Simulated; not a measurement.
# Ga2Se3 (alpha (ferroelectric) quintuple layer): band gap by G0W0 on PBE

How far does one-shot GW move the PBE gap of Ga2Se3 (alpha (ferroelectric) quintuple layer)?

Method: PBE, then G0W0 on it, plane waves, PAW.

## Step 1: Set-up

The cell holds 5 atoms: 3 Se and 2 Ga. Cell: a = 3.842 Å, b = 3.842 Å, c = 35.900 Å, α = 90.0°, β = 90.0°, γ = 120.0°. Vacuum lies along c.

As a file:

```cif
data_structure
_symmetry_space_group_name_H-M 'P 1'
_symmetry_Int_Tables_number 1
_cell_length_a 3.8424
_cell_length_b 3.8424
_cell_length_c 35.9000
_cell_angle_alpha 90.000
_cell_angle_beta 90.000
_cell_angle_gamma 120.000
_cell_volume 459.01
loop_
_atom_site_label
_atom_site_type_symbol
_atom_site_fract_x
_atom_site_fract_y
_atom_site_fract_z
_atom_site_occupancy
Se1 Se 0.00000 0.00000 0.58843 1
Ga2 Ga 0.33333 0.66667 0.55657 1
Se3 Se 0.33333 0.66667 0.49083 1
Ga4 Ga 0.66667 0.33333 0.44621 1
Se5 Se 0.00000 0.00000 0.41157 1
```

The structure was relaxed with PBE. The runs that relaxed it are not among those shown. The Coulomb interaction is cut off across the vacuum.

## Step 2: The PBE band structure

The cheap functional maps the bands first; the places of the edges decide which points the dearer methods must see.

This step: DFT, PBE, plane waves, PAW; PAW set soft_1.

The input, input.yaml:

```yaml
crystal:
  lattice:
    - [3.8423570834, 0.0, 0.0]
    - [-1.9211785417, 3.3275788446, 0.0]
    - [0.0, 0.0, 35.9]
  atoms:
    - { symbol: Se, position: [0.0, 0.0, 0.5884270315] }
    - { symbol: Ga, position: [0.3333333333, 0.6666666667, 0.556571838] }
    - { symbol: Se, position: [0.3333333333, 0.6666666667, 0.4908311595] }
    - { symbol: Ga, position: [0.6666666667, 0.3333333333, 0.4462090722] }
    - { symbol: Se, position: [0.0, 0.0, 0.4115729685] }
  periodic: [true, true, false]
kpoints:
  mp_grid: { grid: [6, 6, 1] }
  band_path:
    path:
      - [0, 0, 0]
      - [0.5, 0, 0]
      - [0.3333333333333, 0.3333333333333, 0]
      - [0, 0, 0]
    npoints: 10
hamiltonian:
  xc: pbe
  pseudopotentials: { kind: paw, paw: { folder: soft_1 } }
scf:
  occupations: { method: fermi_dirac, width: 0.02 }
  n_extra_bands: 5
output:
  eigenvalues: true
  write_density: true
  write_potential: true
  elf: true
  volumetric_format: npy
```

On the command line:

```console
dft run input.yaml --threads 4 --pin off --max-ram 17510MiB --backend cpu --events-out ev --progress --plain --runs-dir out
```

Numbers of over 12 decimals in the logs are rounded to 6 here.

Log:

```text
scf.n_extra_bands = 5 over 37 filled bands (N_el = 74.0): the run solves 42 bands
Engine: dft, aarch64-unknown-linux-gnu
Pseudopotentials: kind: paw
Pseudopotential: Se, paw, valence charge 16, recommended cutoff 420 eV (normal), soft_1/Se.paw
Pseudopotential: Ga, paw, valence charge 13, recommended cutoff 420 eV (normal), soft_1/Ga.paw
Functional definition: PBE
  parameter kappa = 0.804
  parameter beta = 0.066725
  exchange = pbe_x(kappa = kappa, mu = beta*pi^2/3)
  correlation = pbe_c(beta = beta)
Crystal: 5 atoms, lattice volume = 459.008 Å³
Basis set: ecut = 420 eV, 8927 PW (Γ)
Bands: 42, of which v1, the nominal top of the filled ones, is band 37 counted from 1 (36 counted from 0)
Symmetry: 6 space group operations
Space group: P3m1 (ITA 156), of the structure as read, at distance tolerance 7.7e-5 Å
k-points: 7 of 36 (time reversal used)
Non-local potential: Se, projectors of the file, l = 0: 2, l = 1: 2, l = 2: 3, l = 3: 1
Non-local potential: Ga, projectors of the file, l = 0: 2, l = 1: 2, l = 2: 3, l = 3: 1
PAW form: soft (Blöchl's): semilocal exchange-correlation on the pseudo side does not see the compensation charge
PAW one-centre angular grid: Se, 590 points (default); XC on 64 Gauss nodes
PAW one-centre angular grid: Ga, 590 points (default); XC on 64 Gauss nodes
Initial density: superposition of atomic densities (neutral atoms: chi_scale 0, normalization atom)
Initial wavefunctions: pseudopotential atomic-orbital guess
Functional: x = pbe(κ = 0.804, μ = 0.219515), c = pbe(β = 0.066725)
SCF iter   1: F=—  HF=-23976.320373 eV  |F-HF|=—  |Δ(HF+E_count)|=         —  Δρ=1.92e-2  dr2=2.29e0  ethr=3.10e-3  ⟨swp⟩=11.7  Hψ=1463  notcnv=0
preconditioner: auto → Resta (q_TF=auto, 2.013 Å⁻¹)  ε∞=1.8  [insulator: Δε(μ)=1.601 eV  Ē_g=12.864 eV  σ=0.020 eV  W_gap=1.00  n_scr=64 (ndim 8)  ℏωp=11.5 eV  f_vac=0.722  D(μ)=0.00/eV (n_scr^D=0)  ε∞_Penn≈1.8  vacuum switching on, ρ_ref=1.2e-2 e/Å³]
SCF iter   2: F=—  HF=-23976.127644 eV  |F-HF|=—  |Δ(HF+E_count)|=   1.93e-1  Δρ=1.08e-2  dr2=4.88e0  ethr=3.10e-3  ⟨swp⟩=5.0  Hψ=608  notcnv=0  defer=7
preconditioner: auto → LDOS  [insulator: Δε(μ)=0.368 eV  Ē_g=12.993 eV  σ=0.020 eV  W_gap=0.73  n_scr=64 (ndim 8)  ℏωp=11.5 eV  f_vac=0.724  D(μ)=2.29/eV (n_scr^D=10)  ε∞_Penn≈1.8  β→1.0]
SCF iter   3: F=—  HF=-23975.900933 eV  |F-HF|=—  |Δ(HF+E_count)|=   2.27e-1  Δρ=5.30e-3  dr2=4.29e-1  ethr=3.10e-3  ⟨swp⟩=3.4  Hψ=419  notcnv=0  defer=5
SCF iter   4: F=—  HF=-23976.106222 eV  |F-HF|=—  |Δ(HF+E_count)|=   2.05e-1  Δρ=6.21e-3  dr2=1.56e0  ethr=5.80e-4  ⟨swp⟩=5.1  Hψ=648  notcnv=0  defer=7  recentre
SCF iter   5: F=—  HF=-23975.843895 eV  |F-HF|=—  |Δ(HF+E_count)|=   2.62e-1  Δρ=1.37e-3  dr2=8.52e-3  ethr=5.80e-4  ⟨swp⟩=4.7  Hψ=522  notcnv=0  defer=6
SCF iter   6: F=—  HF=-23975.845674 eV  |F-HF|=—  |Δ(HF+E_count)|=   1.78e-3  Δρ=3.99e-4  dr2=8.94e-4  ethr=1.15e-5  ⟨swp⟩=3.4  Hψ=726  notcnv=0  defer=6
SCF iter   7: F=—  HF=-23975.845714 eV  |F-HF|=—  |Δ(HF+E_count)|=   3.92e-5  Δρ=1.65e-4  dr2=2.34e-4  ethr=1.21e-6  ⟨swp⟩=2.9  Hψ=532  notcnv=0  defer=6
SCF iter   8: F=—  HF=-23975.845718 eV  |F-HF|=—  |Δ(HF+E_count)|=   3.98e-6  Δρ=7.20e-5  dr2=2.11e-5  ethr=3.16e-7  ⟨swp⟩=2.9  Hψ=425  notcnv=0  defer=6
SCF iter   9: F=—  HF=-23975.845759 eV  |F-HF|=—  |Δ(HF+E_count)|=   4.19e-5  Δρ=2.25e-5  dr2=7.55e-6  ethr=2.85e-8  ⟨swp⟩=2.9  Hψ=525  notcnv=0  defer=6
SCF iter  10: F=—  HF=-23975.845761 eV  |F-HF|=—  |Δ(HF+E_count)|=   1.57e-6  Δρ=6.09e-6  dr2=1.36e-7  ethr=1.02e-8  ⟨swp⟩=2.1  Hψ=360  notcnv=0  defer=6
SCF iter  11: F=-23975.845761 eV  HF=-23975.845761 eV  |F-HF|=5.39e-9  |Δ(HF+E_count)|=   2.37e-7  Δρ=2.15e-6  dr2=3.34e-8  ethr=1.35e-10  ⟨swp⟩=13.9  Hψ=1124  notcnv=0
SCF 1 converged in 11 iterations: F = -23975.845761 eV  dr2 = 3.34e-8
  greatest PAW one-centre occupation: 1.000 electrons in one spin orbital (limit 2), on the Se atom at site 4 (counted from 0), in its partial waves of l = 2
NSCF: frozen V_eff on 31 k-points
WARN: The output density's exchange-correlation potential varies sharply where the density is thin. Do not read a vacuum level from v_tot or v_xc, or from such a field of the output density. On a cell that repeats whose density bears no net charge and no dipole along the vacuum's axis use v_es (v_loc + v_h of the components); under efield.dipole_correction with no amplitude use v_es + v_field, which holds any externa [...]
SCF converged after 11 iterations
Free energy (F): -23975.845761 eV
Harris-Foulkes:  -23975.845761 eV  (|F-HF|=5.39e-9)
Internal energy: -23975.845761 eV  (E = F + TS)
E sigma→0 (E₀):  -23975.845761 eV
Fermi energy:    -5.012591 eV
--- Per-component energies (eV) ---
  E_band       = -2242.839964
  E_kinetic    = 553.197894
  E_local      = -250097.386482  (includes V_loc(G=0)·N_el)
  E_nonlocal   = -1247.139377
  E_hartree    = 125156.664076
  E_xc         = -379.957443
  E_vxc        = -380.487300  (∫ρ·V_xc dr)
  E_paw        = -10376.601334  (= ΣΔE_a)
  E_vpaw       = -1384.346124  (= ΣTr[D̂ρ^β])
  E_aug_tail   = -0.001574  (compensation charges beyond the density's cutoff)
  E_ewald      = 112415.378479
  E_smearing   = -0.000000  (= −TS)
  E_closure    = -0.000000  (closes the sum)
  Σ components = -23975.845761   (vs F -23975.845761, Δ=0.00e0)
--- Band table (eV; the first three rows and the last of 7) ---
  k-point 0: bands = [... 33 lower, -5.8686, -5.8686, -5.6900, -5.6900, -4.5662, -3.6263, -1.8247, -1.0554, ... 1 higher]
  k-point 1: bands = [... 33 lower, -6.7563, -6.5628, -6.3238, -5.4948, -3.6055, -2.8914, -1.7572 (-1.7572°), -0.9953, ... 1 higher]
  k-point 2: bands = [... 33 lower, -7.3995, -7.2830, -6.5114, -5.6491, -4.0238, -3.4620, -2.2191, -0.7684, ... 1 higher]
  k-point 6: bands = [... 33 lower, -8.1704, -7.8362, -7.4480, -5.9522, -3.4822, -2.9813, -1.3246, -0.4394, ... 1 higher]
  ° read free of the cell's end (the report's vacuum.weakly_bound_levels)
```

Elapsed: 11 s, on 4 threads of Arm Neoverse V1, shared host; peak memory 0.92 GiB; 44 s of CPU time.

Reading the cycles: dr2 is the Hartree energy of the density residual (eV), the measure of convergence; HF is the Harris–Foulkes estimate of the energy, which meets the free energy F at convergence.

This step gave:

```
filled bands                    : 37
gap                             : 0.9283 eV
valence top at                  : k = (0.150, 0.000, 0.000)
conduction bottom at            : Γ
least direct gap                : 1.124 eV
cell height                     : 35.90 Å
thickness between outer atoms   : 6.349 Å
ionisation potential (top face) : 4.951 eV
electron affinity (top face)    : 4.023 eV
```

The gap is indirect, with the least direct gap 0.20 eV higher.

The electronic bands at the labelled points (eV, zero at the top of the highest nominally filled band):

| point | band 34 | band 35 | band 36 | band 37 | band 38 | band 39 | band 40 | band 41 |
| --- | --- | --- | --- | --- | --- | --- | --- | --- |
| Γ | -0.37 | -0.37 | -0.20 | -0.20 | 0.93 | 1.87 | 3.67 | 4.44 |
| halfway | -1.64 | -1.47 | -0.97 | -0.06 | 1.80 | 2.41 | 3.54 | 4.72 |
| M | -2.20 | -2.06 | -0.98 | -0.27 | 1.19 | 1.55 | 2.91 | 4.54 |
| halfway | -2.46 | -2.28 | -1.40 | -0.50 | 1.86 | 2.26 | 3.68 | 4.69 |
| K | -2.68 | -2.34 | -1.95 | -0.46 | 2.01 | 2.51 | 4.17 | 5.06 |
| halfway | -2.41 | -1.20 | -0.92 | -0.59 | 2.20 | 2.87 | 3.93 | 4.27 |
| Γ | -0.37 | -0.37 | -0.20 | -0.20 | 0.93 | 1.87 | 3.67 | 4.44 |

ELF in the ca plane at fractional y = 0.667, with atoms of Ga and Se within 0.2 Å of it. It is the smooth field of the valence electrons, not physical close to the nuclei.

Ten even steps from '0' (0.00) to '9' (0.81), each cell a mean:
```
00000000000000024678887532233321013578887642
00000000000000125789997532111000013578888742
00000000000000024678887432344421113578887531
00000000000000001345665323699874323356654310
00000000000000000012221125999987432233321000
00000000000000000000000026864688420012210000
00000000000000000000000026841388410012210000
00000000000000000000000026975688420022210000
00000000000000000122322125899987432234432100
00000000000000012456665323689864223467665320
```
Columns run along c (16.0 Å, from fractional 0.21 to 0.65 of the cell), rows up along a (3.8 Å). Atoms in or near the plane, at fractional coordinates: Ga at (0.56, 0.33), Se at (0.49, 0.33).

Valence density in the ca plane at fractional y = 0.667, with atoms of Ga and Se within 0.2 Å of it. It is the smooth field of the valence electrons, not physical close to the nuclei.

Values in e/Å³, 6 rows by 16 columns, each cell a mean:
```
 0  0  0  0  0  0  0  0  0  0  0  0  0  0  0  0
 0  0  0  0  0  0  0  0  0  0  0  0  0  0  0  0
 0  0  0  0  0  0  0  0  0  0  1  0  1  0  0  0
 0  0  0  0  0  0  0  0  0  1 17  1 13  2  0  0
 0  0  0  0  0  0  0  0  0  1  9  1  7  1  0  0
 0  0  0  0  0  0  0  0  0  0  0  0  0  0  0  0
```
Columns run along c (16.0 Å, from fractional 0.21 to 0.65 of the cell), rows up along a (3.8 Å). Atoms in or near the plane, at fractional coordinates: Ga at (0.56, 0.33), Se at (0.49, 0.33).

## Step 3: The quasiparticle correction

Now the one-shot GW correction: screening in the RPA, then the self-energy of the levels asked for. This step takes PAW set soft_1 files.

This step: G0W0 on PBE, plane waves, PAW; PAW set soft_1.

input.yaml, the sections that differ from step 2:

```yaml
kpoints:
  mp_grid: { grid: [6, 6, 1] }
scf:
  occupations: { method: fixed }
  convergence: { dr2_threshold: 1.0e-10 }
gw:
  n_empty_bands: 546
  ecut_chi: 65.0
  qp_bands: [v2, c2]
  qp_kpoints: band_edges
  screening: { model: contour_deformation }
# crystal, hamiltonian: as in step 2
# output: removed
```

Log:

```text
[...]
Crystal: 5 atoms, lattice volume = 459.008 Å³
Basis set: ecut = 420 eV, 8927 PW (Γ)
Bands: 45, of which v1, the nominal top of the filled ones, is band 37 counted from 1 (36 counted from 0)
Symmetry: 6 space group operations
[...]
k-points: 7 of 36 (time reversal used)
[...]
iter 1 solved again at ethr=3.08e-3 eV; its pass at ethr=3.10e-3 eV (dr2=2.28e0 eV) is discarded
[...]
SCF iter  15: F=-23975.845761 eV  HF=-23975.845761 eV  |F-HF|=1.96e-10  |Δ(HF+E_count)|=  1.89e-10  Δρ=9.21e-8  dr2=2.86e-11  ethr=1.00e-12  ⟨swp⟩=19.0  Hψ=1930  notcnv=0
SCF 1 converged in 15 iterations: F = -23975.845761 eV  dr2 = 2.86e-11
[...]
NSCF: frozen V_eff on 7 k-points
G₀W₀ screening: q 1/7
[... further progress lines ...]
SCF converged after 15 iterations
Free energy (F): -23975.845761 eV
[...]
Internal energy: -23975.845761 eV  (E = F + TS)
E sigma→0 (E₀):  -23975.845761 eV
Fermi energy:    -5.494695 eV
[...]
--- Band table (eV; the first three rows and the last of 7) ---
  k-point 0: bands = [... 33 lower, -5.8684, -5.8684, -5.6899, -5.6899, -4.5662, -3.6262, -1.8246 (-1.8246°), -1.0554 (-1.0554°), ... 4 higher]
  k-point 1: bands = [... 33 lower, -6.7563, -6.5627, -6.3237, -5.4947, -3.6054, -2.8913, -1.7572 (-1.7572°), -0.9952 (-0.9952°), ... 4 higher]
  k-point 2: bands = [... 33 lower, -7.3995, -7.2829, -6.5112, -5.6490, -4.0237, -3.4619, -2.2190, -0.7683 (-0.7683°), ... 4 higher]
  k-point 6: bands = [... 33 lower, -8.1703, -7.8361, -7.4479, -5.9521, -3.4821, -2.9813, -1.3245, -0.4394, ... 4 higher]
  ° read free of the cell's end (the report's vacuum.weakly_bound_levels)
--- G₀W₀: contour deformation, 7 samples at zero and on the imaginary axis and 2 off it, 36 q-points, 546 empty bands' worth ---
  eigenvalues of the whole cell's RPA ε∞ on this k-mesh (on a slab, of 1 + 4πα/V) = 1.2222, 3.4083, 3.4083; static W/v taken at q = 0 is 0.475110
  gw.qp_kpoints: band_edges: 5 of 7 stored k-points solved, in 1 pass; an edge of the gap read off the rows below is read off those points alone
    valence top: of the k-points left out ik 5 came nearest to being solved in a further pass, in band 37 (counted from 1, as in the quasiparticle table): it holds the edge there only if its correction is more favourable than any solved in that band by at least 0.544 eV; those differ by 0.058 eV
    conduction bottom: of the k-points left out ik 5 came nearest to being solved in a further pass, in band 38 (counted from 1, as in the quasiparticle table): it holds the edge there only if its correction is more favourable than any solved in that band by at least 0.873 eV; those differ by 0.190 eV
    ik  band        ε_KS         Σx   Σc(E_QP)       V_xc       Z   E_QP_lin       E_QP  E_QP is
     0    36     -5.6899   -17.8087     1.8735   -15.4600  0.7269    -6.1740    -6.1650  root
     0    37     -5.6899   -17.8087     1.8735   -15.4600  0.7269    -6.1740    -6.1650  root
     0    38     -4.5662   -10.4814    -2.8812   -13.9638  0.7603    -3.9535    -3.9649  root
     0    39     -3.6262   -10.4880    -3.2362   -14.3744  0.7581    -2.9602    -2.9761  root
     1    36     -6.3237   -16.7551     2.0433   -14.1980  0.7107    -6.8518    -6.8375  root
     1    37     -5.4947   -17.8357     1.7838   -15.5985  0.7287    -5.9555    -5.9479  root
     1    38     -3.6054   -11.0181    -3.1487   -14.8383  0.7467    -2.9168    -2.9340  root
     1    39     -2.8913   -10.3166    -3.4802   -14.4338  0.7413    -2.2349    -2.2543  root
     2    36     -6.5112   -16.7328     2.0894   -14.1430  0.7015    -7.0256    -7.0117  root
     2    37     -5.6490   -17.7557     1.8541   -15.4244  0.7259    -6.1350    -6.1261  root
     2    38     -4.0237    -9.7947    -3.0624   -13.3921  0.7528    -3.4795    -3.4887  root
     2    39     -3.4619    -9.7037    -3.4099   -13.7119  0.7506    -2.8500    -2.8636  root
     3    36     -6.4764   -16.7204     2.1089   -14.1138  0.6987    -6.9876    -6.9741  root
     3    37     -5.7595   -17.7236     1.9002   -15.3334  0.7239    -6.2592    -6.2494  root
     3    38     -4.3054    -9.8597    -2.9367   -13.2930  0.7537    -3.8015    -3.8088  root
     3    39     -3.9405    -9.7262    -3.2445   -13.5515  0.7565    -3.3480    -3.3597  root
     6    36     -7.4479   -17.0858     2.1122   -14.4827  0.6952    -7.9480    -7.9388  root
     6    37     -5.9521   -17.0388     2.0437   -14.4837  0.7122    -6.4755    -6.4635  root
     6    38     -3.4821    -9.1746    -3.2595   -12.9154  0.7484    -2.9924    -3.0009  root
     6    39     -2.9813   -10.4114    -3.5045   -14.6069  0.7403    -2.2692    -2.2904  root
```

Run time: 11 min. Hardware: 4 threads; peak memory 6.9 GiB.

Numbers from this step:

```
bands summed                                 : 583
plane waves in the screening matrix          : 581
q-points in the mesh                         : 36
G0W0 gap on the mesh                         : 1.983 eV
k of the valence top                         : 0, 0.1667, 0
k of the conduction bottom                   : 0, 0, 0
starting gap on the mesh                     : 0.9285 eV
Z at the valence top                         : 0.7287
Z at the conduction bottom                   : 0.7603
least direct G0W0 gap on the computed points : 2.200 eV
```

The gap on the mesh goes from 0.93 eV to 1.98 eV, a correction of +1.05 eV. Between the two edge states, bare exchange in place of the xc potential would open the gap by 5.72 eV, and correlation takes back 4.67 eV.

[end of part 1 of 2]

[Paths, hosts, dates, memory and timing lines, banners, echoed tables and standing remarks are left out of the program output.]

[Logs are printed without paths, hosts, clocks, repeated set-up lines and the standing remarks that a program may print on its own settings, such as how far it seeks lower states.]

[Runs of the session that timed out or met a known fault of the program may be left out.]

[Cells called generated may have been cut or substituted from an entry of the Crystallography Open Database or the Materials Project.]

[Hosts, paths, dates, database ids (printed as entryN), source tags and the programs' standing remarks are cut or masked in the printed files.]
